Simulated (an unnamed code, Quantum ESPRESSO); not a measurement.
**Equation of state of rock salt NbN**

How stiff is rock salt NbN under hydrostatic load? Each row scales the relaxed cell evenly and relaxes the atoms. The symmetry of the cell is held, so distortions that would lower it, which this phase may prefer, aren't tested. The phase is followed to these pressures whether or not it stays the stable one.

Calculated with Quantum ESPRESSO 7.5, PBEsol, GBRV 1.5 ultrasoft potentials, cutoff 680 eV, Fermi–Dirac smearing 0.05 eV, k-mesh 17×17×17, no spin polarisation, no spin-orbit coupling.

Reference cell, relaxed at zero pressure with PBEsol (Fm-3m): a = 3.0954 Å, b = 3.0954 Å, c = 3.0954 Å, α = 60.00°, β = 60.00°, γ = 60.00°.

```
atom       x       y       z
  Nb  0.0000  0.0000  0.0000
   N  0.5000  0.5000  0.5000
```

| V (Å³/atom) | V/V0 | P (GPa) | E − E0 (meV/atom) |
| --- | --- | --- | --- |
| 9.8566 | 0.9400 | 23.688 | 45.4 |
| 10.2760 | 0.9800 | 7.065 | 5.0 |
| 10.6955 | 1.0200 | −6.342 | 3.8 |
| 10.9052 | 1.0400 | −12.034 | 15.5 |
| 11.1149 | 1.0600 | −17.143 | 34.3 |

V0 = 10.4857 Å³ an atom, where the residual pressure P0 is +0.002 GPa. **Question.** Fit the Birch–Murnaghan law and give the pressure and the energy at V = 10.0663 Å³ an atom, a row left out above.

With the Eulerian strain f = ½[(V0/V)^(2/3) − 1] and F = (P − P0)/[3f(1 + 2f)^(5/2)], the third-order law is the line F = B0 + (3/2) B0 (B′ − 4) f.

| f | F (GPa) |
| --- | --- |
| 0.02105 | 338.25 |
| 0.00678 | 335.78 |
| −0.00656 | 333.17 |
| −0.01291 | 331.86 |
| −0.01905 | 330.56 |

A straight line through the 5 rows: the means are −0.002138 for f and 333.92 for F, Σ(Δx)² = 0.001039 and ΣΔxΔy = 0.1993, so the slope is 0.1993/0.001039 = 191.87 and the intercept 333.92 − (191.87)(−0.002138) = 334.33.

Hence B0 = 334.3 GPa and B′ = 4 + (191.9)/(1.5 × 334.3) = 4.38. For the withheld volume f = 0.01379, F = 336.98 GPa and P = 14.93 GPa. The run itself gives 14.93 GPa, so the estimate misses by 0.00 GPa, a rounding's worth.

Integrating the same law gives E − E0 = (9/2) B0 V0 f²[1 + (B′ − 4) f] + P0(V0 − V), with 1 GPa Å³ = 6.2415 meV: 18.8 meV an atom. The run itself gives 19.7 meV, so the estimate misses by 0.9 meV; the fitted rows themselves lie up to 1.3 meV off the law.

The same fit over all rows at other levels or in other programs gives B0 = 333 GPa with PBEsol (unnamed code).

Wall times in the study that this comes from, which may hold more runs than are used here (PBEsol, NbN, 2 atoms, k-mesh 17×17×17), on shared hosts:

| program | run | cutoff | hardware | runs | wall time |
| --- | --- | --- | --- | --- | --- |
| unnamed code | cell relaxation | 600 eV | 4 threads of Intel Xeon Platinum 8375C at 2.90GHz (Ice Lake) | 1 | 4 s |
| unnamed code | relaxation of atoms | 600 eV | 4 threads of Intel Xeon Platinum 8375C at 2.90GHz (Ice Lake) | 7 | 1.2 to 1.3 s each |

[Logs are printed without paths, hosts, clocks, repeated set-up lines and the standing remarks that a program may print on its own settings, such as how far it seeks lower states.]
